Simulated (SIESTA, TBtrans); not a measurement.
# 17 atomic layers of ZnSe(001), Se-terminated, between Ag(100) leads (relaxed at zero bias, lead layers held): electron transport, part 3 of 3

A study of how the conductance of 17 atomic layers of ZnSe(001), Se-terminated, between Ag(100) leads (relaxed at zero bias, lead layers held) changes with the level of theory. The current runs along the third cell vector; the first and last atoms are layers of the leads.

SIESTA 5.4.2 and TBtrans 5.4.2; PBE, numerical atomic orbitals (DZP), PseudoDojo norm-conserving files converted to PSML; other levels are named step by step (the session's first sound run).

So far, transmission at the Fermi level: step 5 (T(E) at 0 V, case PBE, DZP, periodic) 4.4e-4. Also open channels of the lead: step 5 1.84.

### 7. T(E) at 0 V, case basis SZP

This step: PBE, numerical atomic orbitals (SZP), PseudoDojo norm-conserving files converted to PSML; Hamiltonian of the periodic cell between leads' self-energies (TBtrans 5.4.2).

TBT.fdf

```
TS.Voltage 0 eV
TBT.HS DEV.TSHS
%block TBT.k
  12 0 0 0.0
  0 12 0 0.0
  0 0 1 0.0
%endblock TBT.k
%block TBT.Contour.line
  from -1.02 eV to 1.02 eV
  delta 0.04 eV
  method mid-rule
%endblock TBT.Contour.line
TBT.T.Bulk true
TBT.DOS.Gf true
TBT.T.Eig 0
TBT.Elecs.Eta 0.0001 eV
%include DEV.fdf
```

Command:

```
$ OMP_NUM_THREADS=1 mpirun -n 4 tbtrans TBT.fdf > szp.tbt0.out
```

The log of the run:

```text
[set-up: chosen lines alone; mixer, timer, moment and ruler lines and repeats of a warning are left out throughout]
                           *  WELCOME TO TBtrans  *
reinit: Reading from file TBT.fdf
reinit: System Label: DEV
tbt: Number of transport k-points = 74
tbt: Electronic temperature (reference)             =  300.0000 K
tbt: No applied bias
tbt:           >> Electrodes <<
tbt: >> Left
tbt:   Chemical shift                               =    0.000000 eV
tbt:   Electronic temperature                       =  300.000000 K
[...]
tbt:   Electronic temperature                       =  300.000000 K
tbt:   Electrode self-energy imaginary Eta          =  0.1000E-03 eV
ts:              >> TBtrans contour <<
 Left principal cell is perfect!
 Right principal cell is perfect!
Region (27): [A]-device
  [ 9 -- 35 ]
  [ 1 -- 8 ]
  [ 9 -- 14 ]
  [ 36 -- 43 ]
  [ 29 -- 35 ]
Region (6): [TRI] device region
tbt: [memory] sum of electrode and sparse: 8.050 MB
tbt: Estimated file size of DEV.TBT.nc: 8.229 MB
[...]
Currents (ensure entire Fermi function window):
Left -> Right, V [V] / I [A]:  0.00000     V /  0.00000     A
Left -> Right, V [V] / P [W]:  0.00000     V /  0.00000     W
```

Run time: 2.5 min. Hardware: 4 MPI ranks of Arm Neoverse V1, shared host; peak memory 0.2 GiB.

This step gave:

| Property | Result |
| --- | --- |
| transmission at the Fermi level | 2.76e-6 |
| conductance | 2.79e-6 G₀ |
| conductance per area | 1.25e9 S/m² |
| thermopower | 9.580 μV/K |

One spin. The transmission by energy, zero at the Fermi level:

| energy (eV) | transmission |
| --- | --- |
| -1.000 | 5.7e-4 |
| -0.920 | 0.00444 |
| -0.800 | 7.4e-5 |
| -0.720 | 4.9e-5 |
| -0.600 | 1.9e-5 |
| -0.520 | 1.2e-5 |
| -0.440 | 8.6e-6 |
| -0.320 | 5.6e-6 |
| -0.240 | 4.4e-6 |
| -0.160 | 3.6e-6 |
| -0.040 | 2.9e-6 |
| 0.000 | 2.8e-6 |
| 0.040 | 2.6e-6 |
| 0.160 | 2.4e-6 |
| 0.240 | 2.3e-6 |
| 0.320 | 2.4e-6 |
| 0.440 | 2.5e-6 |
| 0.520 | 2.7e-6 |
| 0.600 | 2.9e-6 |
| 0.720 | 3.5e-6 |
| 0.800 | 4.2e-6 |
| 0.920 | 5.6e-6 |
| 1.000 | 7.0e-6 |

The conductance is 2.8e-6 G0, 0.0062 times that of the case PBE, DZP, periodic. The thermopower is positive, since T(E) falls through the Fermi level. Per area that is a resistance of 797 Ω µm².

### 8. Levels compared

This step: transmission of one junction over levels of basis, functional and code, with cost (SIESTA post-processed).

The levels are set side by side. They share one geometry, unless a row names other leads, so they differ by the settings that each row names.

Times from shared hosts. Ladder, by row:

| level | program | T at E_F, sum over listed spins | conductance (G0) | r.m.s. of T(E) from the first row | core-minutes, all zero-bias steps |
| --- | --- | --- | --- | --- | --- |
| PBE, DZP, periodic | TBtrans | 4.38e-4 | 4.48e-4 | 0 | 95.1 |
| basis SZP | TBtrans | 2.76e-6 | 2.79e-6 | 0.009452 | 36.42 |

1e-10 stands for smaller values and for energies where a level's lead has no channel. Transmission against energy, zero at the Fermi level:

| energy (eV) | PBE, DZP, periodic | basis SZP |
| --- | --- | --- |
| -1.000 | 0.00242 | 5.7e-4 |
| -0.960 | 0.00218 | 6.4e-4 |
| -0.920 | 0.0170 | 0.00444 |
| -0.880 | 0.00903 | 2.0e-4 |
| -0.840 | 0.00110 | 1.3e-4 |
| -0.800 | 8.3e-4 | 7.4e-5 |
| -0.720 | 5.8e-4 | 4.9e-5 |
| -0.680 | 5.1e-4 | 4.1e-5 |
| -0.640 | 4.6e-4 | 2.5e-5 |
| -0.560 | 3.6e-4 | 1.5e-5 |
| -0.520 | 3.4e-4 | 1.2e-5 |
| -0.440 | 3.0e-4 | 8.6e-6 |
| -0.400 | 2.9e-4 | 7.3e-6 |
| -0.360 | 2.8e-4 | 6.3e-6 |
| -0.280 | 2.8e-4 | 4.9e-6 |
| -0.240 | 2.9e-4 | 4.4e-6 |
| -0.200 | 3.0e-4 | 4.0e-6 |
| -0.120 | 3.3e-4 | 3.3e-6 |
| -0.080 | 3.6e-4 | 3.1e-6 |
| -0.040 | 3.9e-4 | 2.9e-6 |
| 0.000 | 4.4e-4 | 2.8e-6 |
| 0.040 | 5.0e-4 | 2.6e-6 |
| 0.080 | 5.7e-4 | 2.5e-6 |
| 0.120 | 6.7e-4 | 2.5e-6 |
| 0.200 | 9.8e-4 | 2.4e-6 |
| 0.240 | 0.00123 | 2.3e-6 |
| 0.280 | 0.00157 | 2.3e-6 |
| 0.360 | 0.00274 | 2.4e-6 |
| 0.400 | 0.00369 | 2.4e-6 |
| 0.440 | 0.00490 | 2.5e-6 |
| 0.520 | 0.00723 | 2.7e-6 |
| 0.560 | 0.00766 | 2.8e-6 |
| 0.640 | 0.00752 | 3.1e-6 |
| 0.680 | 0.00795 | 3.3e-6 |
| 0.720 | 0.00952 | 3.5e-6 |
| 0.800 | 0.0212 | 4.2e-6 |
| 0.840 | 0.0299 | 4.6e-6 |
| 0.880 | 0.0301 | 5.0e-6 |
| 0.960 | 0.0207 | 6.3e-6 |
| 1.000 | 0.0191 | 7.0e-6 |

### 9. Summary of results

```yaml
conductance_pbe_dzp_periodic: 4.5e-4 G₀
conductance_basis_szp: 2.8e-6 G₀
largest_force_component_left_on_a_free_atom_in_the_relaxation_shown_at_its_settings: 0.0868 eV/Å
```

**Reading.** The conductance is 4.5e-4 G0 by PBE, DZP, periodic and spans 2.8e-6 (basis SZP) to 4.5e-4 G0 (PBE, DZP, periodic) over the 2 levels of the ladder counted here; side tests aren't counted. So the choice decides the result. In the case PBE, DZP, periodic the junction passes 0.024 % of what the lead's channels allow, which is tunnelling. Among rungs that give a conductance the cost spans 36 to 95 core-minutes on shared hosts, where costs within about 30 % count as alike and the number of cycles enters too; no other level comes within 10 % of the conductance by PBE, DZP, periodic. The transverse mesh and the energy step were not refined, so the conductance is not shown to be converged. The barrier is strained to the lead's lattice, with one termination and registry; semilocal functionals give it too small a gap. Of the session's 8 records, 1 is not shown: repeated electrode runs and relaxations, cycles of the same form as earlier ones, some side tests of settings, or summaries that rest on unsound runs.

[Logs are printed without paths, hosts, clocks, repeated set-up lines and the standing remarks that a program may print on its own settings, such as how far it seeks lower states.]

[Hosts, paths, dates, database ids (printed as entryN), source tags and the programs' standing remarks are cut or masked in the printed files.]

[The hand estimate by Mott's formula is printed only where it lies within 25 % of the full integral.]
